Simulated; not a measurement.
Computed results, one entry a study.

```xyz
10
Lattice="4.080 0.000 0.000 0.000 4.080 0.000 0.000 0.000 25.160" Properties=species:S:1:pos:R:3 subject="Simulated STM of V monolayer on Au(100), started antiferromagnetic" method="plane-wave DFT, PBE, built-in PAW; Tersoff-Hamann images (and 1 further level or step)" program="unnamed code" settings_of_one_run="cutoff 420 eV, 14×14×1 k-mesh, Fermi-Dirac occupations, smearing width 0.05 eV, collinear spin, surface V monolayer on Au(100), started antiferromagnetic, biases (-0.1, -0.5, -1, 0.1, 0.5, 1) V, heights (3.5) Å, starting moments 0 0 0 0 0 0 0 0 3 -3 μB" cost="4 runs, 14 min in all on 4 threads of Arm Neoverse V1, shared host (the runs of this entry)" notes="The run is spin-polarised, with a total moment of 0.00 μB a cell (absolute 4.80). The program’s warnings: xc potential rough in thin density. Windows of 0.1 eV or less hold few states of the mesh, so their images are sensitive to sampling. The in-plane cell was held at the value typed in, not relaxed. Spin-orbit coupling is left out, which matters for the bands of elements this heavy." work_function="4.51 eV" filled_states_sample_bias_minus_0p1_v_setpoint_the_mean_density_at_3p5_a="corrugation 0.035 Å, highest over V" filled_states_sample_bias_minus_0p5_v_setpoint_the_mean_density_at_3p5_a="corrugation 0.0084 Å, too flat to name a site" filled_states_sample_bias_minus_1_v_setpoint_the_mean_density_at_3p5_a="corrugation 0.029 Å, highest over Au" empty_states_sample_bias_plus_0p1_v_setpoint_the_mean_density_at_3p5_a="corrugation 0.034 Å, highest over V" empty_states_sample_bias_plus_0p5_v_setpoint_the_mean_density_at_3p5_a="corrugation 0.019 Å, highest over V" empty_states_sample_bias_plus_1_v_setpoint_the_mean_density_at_3p5_a="corrugation 0.055 Å, highest over V"
Au    0.000    0.000    8.500
Au    2.040    2.040    8.500
Au    0.000    2.040   10.540
Au    2.040    0.000   10.540
Au    0.000    0.000   12.680
Au    2.040    2.040   12.680
Au    0.000    2.040   14.878
Au    2.040    0.000   14.878
V     0.000    0.000   16.743
V     2.040    2.040   16.743
```

[Logs are printed without paths, hosts, clocks, repeated set-up lines and the standing remarks that a program may print on its own settings, such as how far it seeks lower states.]

[Hosts, paths, dates, database ids (printed as entryN), source tags and the programs' standing remarks are cut or masked in the printed files.]
